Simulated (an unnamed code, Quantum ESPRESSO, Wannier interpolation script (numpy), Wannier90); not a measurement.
## honeycomb sheet of CdSe: spin Hall conductivity from Wannier functions

Wanted: a Wannier model of honeycomb sheet of CdSe with spin–orbit coupling and its spin Hall conductivity.

Main program and level: unnamed code; PBE, plane waves, spinors with spin–orbit coupling; Wannier interpolation.

### 1. The structure

The cell holds 2 atoms: 1 Cd and 1 Se. Cell: a = 4.453 Å, b = 4.453 Å, c = 13.600 Å, α = 90.0°, β = 90.0°, γ = 120.0°. own sheet built from covalent radii, 13 A of vacuum; start for a relaxation. Vacuum lies along c.

 

### 2. Coarse relaxation

The built sheet is only a guess, so atoms and in-plane cell are relaxed first, cheaply: no spin–orbit coupling and a coarse mesh. The height of the cell is held.

The input, input.yaml:

```yaml
crystal:
  lattice:
    - [4.452954, 0.0, 0.0]
    - [-2.226477, 3.856371, 0.0]
    - [0.0, 0.0, 13.6]
  atoms:
    - { symbol: Cd, position: [0.33333333, 0.66666667, 0.52205882] }
    - { symbol: Se, position: [0.66666667, 0.33333333, 0.47794118] }
kpoints:
  mp_grid: { grid: [5, 5, 1] }
scf:
  occupations: { method: fermi_dirac, width: 0.05 }
  max_iter: 100
hamiltonian:
  xc: pbe
relax:
  adjacent_minimum: "off"
  f_tol: 0.05
  max_steps: 40
  cell: { fix: [c, alpha, beta] }
```

Run with:

```
$ dft run input.yaml --threads 4 --pin off --max-ram 10240MiB --backend cpu --events-out ev --progress --plain --runs-dir out
```

Numbers of over 12 decimals in the logs are rounded to 6 here.

The program printed:

```text
Engine: dft, aarch64-unknown-linux-gnu
Pseudopotentials: kind: paw
Pseudopotential: Cd, paw, valence charge 20, recommended cutoff 420 eV (normal), Cd.paw
Pseudopotential: Se, paw, valence charge 16, recommended cutoff 420 eV (normal), Se.paw
Functional definition: PBE
  parameter kappa = 0.804
  parameter beta = 0.066725
  exchange = pbe_x(kappa = kappa, mu = beta*pi^2/3)
[...]
P = ⅓ Tr σ = 0.0070 GPa (0.070 kbar)
--- Relaxed structure (2 steps of the walk, 2 accepted, 1 SCFs on fresh bases) ---
  F+E_penalty+E_count = -13724.26835949 eV   max|allowed force component| = 1.281e-2 eV/Å   (the final SCF, on the basis selected at the relaxed cell)
  cell:  # Å, volume = 229.8280 Å³
    - [4.417399, 0, 0]
    - [-2.208700, 3.825580, 0]
    - [0, 0, 13.6]
  atoms:
    - { symbol: Cd, position: [0.333333, 0.666667, 0.514473] }
    - { symbol: Se, position: [0.666667, 0.333333, 0.485527] }
[key lines of the parts left out:]
SCF converged after 6 iterations
Free energy (F): -13724.268359 eV
Fermi energy:    -1.855393 eV
```

Wall time 1.8 s (4 threads of Arm Neoverse V2, shared host); peak memory 0.46 GiB.

Relaxation path:

```tsv
step	energy less that of the first step (eV)	largest force component (eV/Å)	pressure (GPa)	volume (Å³)
1	0.0000	0.3142	-0.50	233.54
2	-0.0384	0.0128	0.01	229.83
3*	-0.0382	0.0128	0.01	229.83
```

Relaxation steps marked * repeat the geometry before them on a plane-wave basis chosen anew for their cell, so energy and pressure can jump there.

Forces are held to the 6 operations that the run works with; a distortion that breaks them can't arise in this run.

```tsv
cell as run	before	after	change
a (Å)	4.453	4.417	-0.8 %
b (Å)	4.453	4.417	-0.8 %
```

The atoms that moved most (Å, along periodic axes as changes of fractional coordinates times the final cell, across vacuum about the mean position):

```tsv
atom	dx	dy	dz	length
Cd1	0.000	0.000	-0.103	0.103
Se2	0.000	0.000	0.103	0.103
```

The relaxed structure:

```xyz
2
Lattice="4.4174 0.0000 0.0000 -2.2087 3.8256 0.0000 0.0000 0.0000 13.6000" Properties=species:S:1:pos:R:3
Cd    0.0000    2.5504    6.9968
Se    2.2087    1.2752    6.6032
```

### 3. Relaxation

A finer mesh and a tighter force limit carry the relaxation on; a new start also renews the basis for the changed cell.

The input, input.yaml:

```yaml
crystal:
  lattice:
    - [4.4173994955, 0.0, 0.0]
    - [-2.2086997477, 3.8255801817, 0.0]
    - [0.0, 0.0, 13.6]
  atoms:
    - { symbol: Cd, position: [0.3333333333, 0.6666666667, 0.5144725072] }
    - { symbol: Se, position: [0.6666666667, 0.3333333333, 0.4855274928] }
kpoints:
  mp_grid: { grid: [6, 6, 1] }
scf:
  occupations: { method: fermi_dirac, width: 0.05 }
  max_iter: 100
hamiltonian:
  xc: pbe
relax:
  adjacent_minimum: "off"
  f_tol: 0.01
  max_steps: 60
  cell: { fix: [c, alpha, beta] }
```

The program printed:

```text
[...]
Crystal: 2 atoms, lattice volume = 229.828 Å³
Basis set: ecut = 420 eV, 4491 PW (Γ), exchange–correlation on 60×60×192 points (8 copies of the dense FFT grid, shifted against one another)
Bands: 22, of which v1, the nominal top of the filled ones, is band 18 counted from 1 (17 counted from 0)
Symmetry: 6 space group operations
[...]
k-points: 7 of 36 (time reversal used)
[...]
-0.000000      -0.000367       0.000000
       -0.000000       0.000000      -0.002553
  P = ⅓ Tr σ = -0.0011 GPa (-0.011 kbar)
--- Relaxed structure (3 steps of the walk, 3 accepted, 1 SCFs on fresh bases) ---
[...]
cell:  # Å, volume = 230.5149 Å³
    - [4.423996, -2.8910682279594007e-11, 0]
    - [-2.211998, 3.831293, 0]
    - [0, 0, 13.6]
  atoms:
    - { symbol: Cd, position: [0.333333, 0.666667, 0.513122] }
    - { symbol: Se, position: [0.666667, 0.333333, 0.486878] }
[key lines of the parts left out:]
SCF converged after 7 iterations
Free energy (F): -13724.276828 eV
Fermi energy:    -1.902609 eV
```

Wall time 2.5 s (4 threads); peak memory 0.46 GiB.

Step by step:

```tsv
step	energy less that of the first step (eV)	largest force component (eV/Å)	pressure (GPa)	volume (Å³)
1	0.0000	0.0198	0.00	229.83
2	-0.0002	0.0113	0.00	230.07
3	-0.0004	0.0014	0.00	230.51
4*	-0.0004	0.0014	0.00	230.51
```

Relaxation steps marked * repeat the geometry before them on a plane-wave basis chosen anew for their cell, so energy and pressure can jump there.

The run keeps the 6 symmetry operations that it works with, so distortions that break them were not tested.

```tsv
cell as run	before	after	change
a (Å)	4.417	4.424	+0.1 %
b (Å)	4.417	4.424	+0.1 %
```

The atoms that moved most (Å, along periodic axes as changes of fractional coordinates times the final cell, across vacuum about the mean position):

```tsv
atom	dx	dy	dz	length
Cd1	0.000	0.000	-0.018	0.018
Se2	0.000	0.000	0.018	0.018
```

The relaxed structure:

```xyz
2
Lattice="4.4240 0.0000 0.0000 -2.2120 3.8313 0.0000 0.0000 0.0000 13.6000" Properties=species:S:1:pos:R:3
Cd    0.0000    2.5542    6.9785
Se    2.2120    1.2771    6.6215
```

The relaxations use PAW potentials, the runs below norm-conserving ones.

### 4. The state with spin–orbit coupling

Without spin–orbit coupling the spin Hall conductivity of a non-magnetic crystal vanishes, so the run uses two-component states. It also sets the energy scale for the windows of the Wannier step. A path through the zone is solved too, as a test for the model.

The input, input.yaml:

```yaml
crystal:
  lattice:
    - [4.4239961495, 0.0, 0.0]
    - [-2.2119980747, 3.8312930517, 0.0]
    - [0.0, 0.0, 13.6]
  atoms:
    - { symbol: Cd, position: [0.3333333333, 0.6666666667, 0.5131220933] }
    - { symbol: Se, position: [0.6666666667, 0.3333333333, 0.4868779067] }
kpoints:
  mp_grid: { grid: [6, 6, 1] }
  band_path:
    path:
      - [0.0, 0.0, 0.0]
      - [0.5, 0.0, 0.0]
      - [0.3333333333, 0.3333333333, 0.0]
      - [0.0, 0.0, 0.0]
    npoints: 15
scf:
  occupations: { method: fermi_dirac, width: 0.05 }
  n_extra_bands: 4
  max_iter: 120
hamiltonian:
  xc: pbe
  pseudopotentials: { kind: nc_fr }
magnetization:
  noncollinear: true
  spin_orbit: true
basis:
  ecutwfc: 1110.0
output:
  write_bands: true
  eigenvalues: true
checkpoint:
  write: ck
```

The program printed:

```text
Warning: basis.ecutwfc = 1110 eV is below the records' recommended 1387.780699 eV, and the density's cutoff is lower with it unless basis.ecutrho_ratio is high enough to keep the records' density cutoff: compare with a run at a higher cutoff
[...]
non-collinear run that drives no moment, with spin-orbit: no starting moment large enough to seed its density (crystal.atoms[].spin), no starting occupations that ask for one, no magnetisation constraint and no magnetic field, so the semilocal B_xc is pinned to zero
Crystal: 2 atoms, lattice volume = 230.515 Å³
Basis set: ecut = 1110 eV, 19249 PW (Γ)
Bands: 40, of which v1, the nominal top of the filled ones, is band 36 counted from 1 (35 counted from 0)
Symmetry: 6 space group operations + 6 with time reversal
[...]
k-points: 7 of 36 (time reversal used)
Projection manifold: j_resolved (fully-relativistic pseudo-atomic orbitals)
[...]
SCF iter   1: F=—  HF=-8069.978370 eV  |F-HF|=—  |Δ(HF+E_count)|=         —  Δρ=1.82e-2  dr2=1.88e0  dr2_m=0.00e0 (ungated)  ethr=3.10e-3  |M|=0.00e0 ∫|m|=0.00e0 μB  |m|>n=0.0e0 m-floor=0.0e0 τ_xc=0.0e0  β_m=0.30  ⟨swp⟩=12.7  Hψ=1631  notcnv=0
[...]
spin=Noncollinear: Resta preconditioning applied to the charge; magnetization (m_x, m_y, m_z) channels mix plain (no charge-response kernel on spin).
SCF iter   2: F=—  HF=-8069.524032 eV  |F-HF|=—  |Δ(HF+E_count)|=   4.54e-1  Δρ=1.03e-2  dr2=4.81e-1  dr2_m=0.00e0 (ungated)  ethr=3.10e-3  |M|=0.00e0 ∫|m|=0.00e0 μB  |m|>n=0.0e0 m-floor=0.0e0 τ_xc=0.0e0  β_m=0.45  ⟨swp⟩=3.0  Hψ=428  notcnv=0
[...]
SCF iter   8: F=-8069.394705 eV  HF=-8069.394705 eV  |F-HF|=2.26e-8  |Δ(HF+E_count)|=   6.55e-7  Δρ=4.95e-6  dr2=4.65e-8  dr2_m=0.00e0 (ungated)  ethr=2.78e-10  |M|=0.00e0 ∫|m|=0.00e0 μB  |m|>n=0.0e0 m-floor=0.0e0 τ_xc=0.0e0  ⟨swp⟩=4.7  Hψ=1111  notcnv=0
SCF 1 converged in 8 iterations: F = -8069.394705 eV  dr2 = 4.65e-8
NSCF: frozen V_eff on 46 k-points
SCF converged after 8 iterations
Magnetization: |M| = 0.0000 μB,  M = (+0.0000, +0.0000, +0.0000) μB
Absolute magnetization: 0.0000 μB (∫|m|)
  site 0: m = (+0.0000, +0.0000, +0.0000) μB, |m| = 0.0000 μB  (R = 1.06 Å)
  site 1: m = (+0.0000, +0.0000, +0.0000) μB, |m| = 0.0000 μB  (R = 1.06 Å)
Free energy (F): -8069.394705 eV
[...]
Internal energy: -8069.394704 eV  (E = F + TS)
E sigma→0 (E₀):  -8069.394704 eV
Entropy (-TS):   -0.000001 eV (-0.000 meV/atom)
Fermi energy:    -1.797987 eV
[...]
--- Band table (eV; the first three rows and the last of 7) ---
  k-point 0: bands = [... 32 lower, -2.5859, -2.5859, -2.3691, -2.3691, -1.2305, -1.2305, 2.2207, 2.2207]
  k-point 1: bands = [... 32 lower, -3.4029, -3.2781, -2.8064, -2.7981, -0.0772, -0.0082, 2.3385, 2.3789]
  k-point 2: bands = [... 32 lower, -3.4108, -3.3996, -2.9665, -2.9435, 0.6700, 0.7273, 2.0568, 2.0772]
  k-point 6: bands = [... 32 lower, -4.7314, -4.6436, -2.5734, -2.5535, 1.3818, 1.4370, 3.1489, 3.2757]
```

Wall time 46 s (4 threads); peak memory 2.8 GiB.

Numbers from this step:

```
Fermi energy                      : -1.798 eV
gap, the smaller of mesh and path : 1.138 eV
```

The run, held to time reversal, converged; its Fermi energy lies at -1.80 eV on this program's zero.

The cutoff lies under the one recommended for these potentials, to save time; total energies need not be converged at it.

### 5. Topological invariants

The run restarts from the converged density, follows the filled states over planes of the zone, and reads parities where the symmetry of the state allows it.

input.yaml, the sections that differ from step 4:

```yaml
kpoints:
  mp_grid: { grid: [6, 6, 1] }
checkpoint:
  read: ck
output:
  topological_invariants: true
# crystal, scf, hamiltonian, magnetization, basis: as in step 4
```

The program printed:

```text
[...]
Crystal: 2 atoms, lattice volume = 230.515 Å³
Basis set: ecut = 1110 eV, 19249 PW (Γ)
Bands: 40, of which v1, the nominal top of the filled ones, is band 36 counted from 1 (35 counted from 0)
[... 1 set-up line left out ...]
[...]
k-points: 7 of 36 (time reversal used)
[...]
--- Topological invariants of the lowest 36 bands, as many as the electrons (of this functional, at the state reached) ---
  two sampled axes: the sheet's index is ν = 0
  bands 36 and 37 are separated throughout the plane, as estimated from the states at the SCF's k-points
  smallest direct gap kept (no minimum is searched for): 1.1386 eV, known to 3.6e-4 eV, at k = (0.0000, 0.0000, 0.0000) in reciprocal vectors
  plane       ν
  k3 = 0      0
[key lines of the parts left out:]
Converged-ψ floor refinement (derivative, response, wavefunction or occupation consumer): ⟨swp⟩=8.7  Hψ=2181  notcnv=0
SCF converged after 3 iterations
Magnetization: |M| = 0.0000 μB,  M = (+0.0000, +0.0000, +0.0000) μB
Free energy (F): -8069.394705 eV
Fermi energy:    -1.797888 eV
```

The job ended after 33 s (4 threads; peak memory 2.4 GiB; 2.1 min of CPU time).

Planes of the zone:

```tsv
normal	place	result
b3	centre	ν = 0
```

The Z₂ index is 0: no edge states are protected by time reversal.

### 6. Wannier functions

Hall sums need up to millions of k-points, far too many to solve directly. Wannier functions carry the Hamiltonian from a coarse mesh to any point. States in the frozen window are kept exactly on the mesh, and the wide outer window gives the s and p orbitals states to project on.

Trial orbitals: Cd 5s, Cd 4d, Se 4s and Se 4p (20 spinor functions). The windows are counted from the Fermi energy of the run before: outer to 10.0 eV above it, frozen to 0.2 eV.

Edit input.yaml of step 5 so:

```diff
@@ -24,3 +24,12 @@
   read: ck
+  post_process_only: true
 output:
-  topological_invariants: true
+  wannier:
+    kmesh: [4, 4, 1]
+    projections:
+      - { species: Cd, l: s, shell: 5 }
+      - { species: Cd, l: d, shell: 4 }
+      - { species: Se, l: s, shell: 4 }
+      - { species: Se, l: p, shell: 4 }
+    seedname: w
+    disentanglement: { window: [-14.42, 8.2], frozen_window: [-14.42, -1.58] }
```

The program printed:

```text
[...]
Crystal: 2 atoms, lattice volume = 230.515 Å³
Basis set: ecut = 1110 eV, 19249 PW (Γ)
Bands: 40, of which v1, the nominal top of the filled ones, is band 36 counted from 1 (35 counted from 0)
[... 1 set-up line left out ...]
[...]
k-points: 7 of 36 (time reversal used)
Projection manifold: j_resolved (fully-relativistic pseudo-atomic orbitals)
[...]
SCF 1: post-processed at a frozen density
[...]
WARN: eigensolver did not converge (k=0): 2 band(s) unlocked after 20 sweeps at ethr=3.32e-12 eV (storage-precision floor; scheduled 1.00e-12 eV) (lowest unlocked band 39, counted from 0; max residual 2.37e-4 eV among the unlocked bands, 2.37e-4 eV over every band; other slots of this pass that fall short are told together in one closing line; warning suppressed until the next SCF loop or pass starts)
WARN: eigensolver did not converge in 4 slots of this pass, the one above among them; of largest residual over every band (k=1): 3 band(s) unlocked (lowest unlocked band 38, counted from 0; max residual 1.32e-2 eV among the unlocked bands, 1.32e-2 eV over every band); of lowest unlocked band (k=1): band 38
the Wannier pass solved 6 of the 16 points of its mesh, and has the states at the others by symmetry: states obtained by the crystal's operations at points that were solved too leave a residual of 5.08e-13 eV (read by the count's bands and the next), within 6.67e-6 eV
[...]
post-processed at a frozen density (a non-self-consistent diagonalisation pass)
Frozen density: held to its close (this run's Kohn–Sham map moves it by 1.012 times the closing residual that it is held to, a close tighter than 2.5e-8 e/Å³ being held as that figure; up to 4 times is held)
Magnetization: |M| = 0.0000 μB,  M = (+0.0000, +0.0000, +0.0000) μB
Absolute magnetization: 0.0000 μB (∫|m|)
  site 0: m = (+0.0000, +0.0000, +0.0000) μB, |m| = 0.0000 μB  (R = 1.06 Å)
  site 1: m = (+0.0000, +0.0000, +0.0000) μB, |m| = 0.0000 μB  (R = 1.06 Å)
Free energy (F): -8069.394705 eV
[...]
Internal energy: -8069.394704 eV  (E = F + TS)
E sigma→0 (E₀):  -8069.394704 eV
Entropy (-TS):   -0.000001 eV (-0.000 meV/atom)
Fermi energy:    -1.797987 eV
[...]
--- Band table (eV; the first three rows and the last of 7) ---
  k-point 0: bands = [... 32 lower, -2.5859, -2.5859, -2.3691, -2.3691, -1.2305, -1.2305, 2.2207, 2.2207]
  k-point 1: bands = [... 32 lower, -3.4029, -3.2781, -2.8064, -2.7981, -0.0772, -0.0082, 2.3385, 2.3789]
  k-point 2: bands = [... 32 lower, -3.4108, -3.3996, -2.9665, -2.9435, 0.6700, 0.7273, 2.0568, 2.0772]
  k-point 6: bands = [... 32 lower, -4.7314, -4.6436, -2.5734, -2.5535, 1.3818, 1.4370, 3.1489, 3.2757]
```

Run time: 72 s. Hardware: 4 threads; peak memory 2.6 GiB; 4.8 min of CPU time.

The run warns that some states missed the solver's threshold; the test on the path below shows whether that reached the model.

The run wrote the overlaps, projections and energies for the next step.

### 7. Interpolation on dense meshes

Now the model is summed over the zone. Several meshes show the convergence; the finer ones use the symmetry of the state to skip equivalent points.

A script picks the subspace from the projections, lowers the spread by a short descent, and takes spin and orbital operators from the orthonormalised projections. Pairs of states closer than 0.02 eV are damped in the spin and orbital sums (the key broadening serves the optics alone). Meshes are rounded to multiples of the Wannier mesh, and the results are averaged over the point group, which imposes its zeros and equalities. The tops of the windows are set anew from the energies on the Wannier mesh. The cell holds 13.6 Å along the normal, vacuum included. Logs give S/cm of that cell; tables and results give the sheet's conductance, and components with a current or field along the normal have no meaning.

The input, berry.in:

```
seed = w
model = projections
fermi_energy = -1.79981
temperature = 100
threads = 4
meshes = 44 44 1  92 92 1  136 136 1
reduce_mesh = true
outer_window = -14.42 7.63
frozen_window = -14.42 -1.33
subspace_iterations = 15
spread_steps = 150
start = atomic
broadening = 0.1
plane = -0.5 -0.5 -0.0  1 0 0  0 1 0
plane_points = 61
bands_file = bands.tsv
path = 0 0 0  0.5 -0 0  0.33333333 0.33333333 -0  0 0 0
check_window = 1.04
```

Run with:

```
$ python berry.py berry.in
```

The program printed:

```text
Wannier interpolation of Berry-phase quantities

 bands 58, functions 20, k-points 16 (4 4 1), neighbours 8
 states in the outer window: 34 to 38; frozen: 18 to 18
 subspace: Omega_I = 20.1604 A^2 after 15 iterations; least singular value of the projections 5.59e-01; spread descent 104 steps; share on the trial orbitals 0.9918
 total spread 23.3432 A^2
   n      centre (A)                     spread (A^2)
   1    0.0000    2.5538    7.2216     2.4950
   2    0.0000    2.5538    7.2216     2.4950
   3    0.0000    2.5543    6.9716     0.5665
   4    0.0000    2.5543    6.9716     0.5665
   5    0.0000    2.5523    6.9849     0.5664
   6    0.0000    2.5523    6.9849     0.5664
[...]
sums are averaged over 12 operations of the point group (6 with time reversal)

 bands on the path within 1.04 eV of the Fermi level: miss against the run's own, r.m.s. 115.4 meV, largest 407 meV (175 levels)
 model ready after 1 s

 anomalous Hall conductivity at the Fermi level (S/cm)
   mesh            T = 0: yz          zx          xy    |  T: yz          zx          xy       seconds   points summed
   44   44    1          0.0         0.0         0.0  |         0.0         0.0         0.0       0.4      1936
   92   92    1          0.0         0.0         0.0  |         0.0         0.0         0.0       0.2       896
  136  136    1          0.0         0.0         0.0  |         0.0         0.0         0.0       0.4      1824
 mesh 44 44 1: spin Hall z:xy x:yz y:zx      -2.4      -2.2      -2.3; orbital     -56.1     -25.3      -3.8; Nernst   0.000   0.000   0.000
 mesh 92 92 1: spin Hall z:xy x:yz y:zx      -2.5      -2.2      -2.3; orbital     -56.4     -25.3      -3.8; Nernst   0.000   0.000   0.000
 mesh 136 136 1: spin Hall z:xy x:yz y:zx      -2.5      -2.2      -2.3; orbital     -56.4     -25.3      -3.8; Nernst   0.000   0.000   0.000
 largest part removed by the averaging on the shifted mesh 44 44 1 (noise of model and mesh): ahc 0, shc 0, ohc 1

 at the Fermi level, T = 100 K: states below 18.000, density of states 0.000 /eV a cell
[...]
plasma energies xx yy zz (eV):    0.000    0.000    0.000
[...]
spin Hall conductivity ((hbar/e) S/cm); rows current, columns field
   x         0.0        0.0        0.0
             0.0        0.0       -2.2
             0.0        2.3        0.0
   y         0.0        0.0        2.2
             0.0        0.0        0.0
            -2.3        0.0        0.0
   z         0.0       -2.5        0.0
             2.5        0.0        0.0
             0.0        0.0        0.0
 orbital (atom-centred) Hall conductivity ((hbar/e) S/cm); rows current, columns field
   x       -23.4        0.0        0.0
             0.0       23.4      -25.3
             0.0        3.8        0.0
   y         0.0       23.4       25.3
            23.4        0.0        0.0
            -3.8        0.0        0.0
   z         0.0      -56.4        0.0
            56.4        0.0        0.0
             0.0        0.0        0.0
[...]
curvature map on 61 x 61 points: largest |Omega| x y z (A^2)        0.5        0.5        2.0

 done after 2 s
```

Wall time 2.8 s (4 threads); peak memory 0.1 GiB.

The model misses the run's bands near the Fermi energy by more than 50 meV r.m.s. or 400 meV, so its sums are not taken as properties.

Read from the output:

* least singular value of the projections: 0.5586
* miss along the path near the Fermi energy, r.m.s.: 0.1154 eV
* miss along the path near the Fermi energy, largest: 0.4072 eV

### 8. Outcome

```yaml
hall_conductivities: none obtained
```

**Reading.** No Hall value is taken from this chain: the model missed its limits, as told above.

[Logs and program files are shortened in this print: banners, set-up blocks, solver, clock and traceback lines can be left out without a mark of their own.]

[Logs are printed without paths, hosts, clocks, repeated set-up lines and the standing remarks that a program may print on its own settings, such as how far it seeks lower states.]

[Hosts, paths, dates, database ids (printed as entryN), source tags and the programs' standing remarks are cut or masked in the printed files.]

[Where a cell is said to come from a database of computed structures, the database is the Materials Project.]

[Lattice constants of own cells that a recipe calls measured were typed without a cited source.]

[This study's Quantum ESPRESSO runs used version 7.5.]
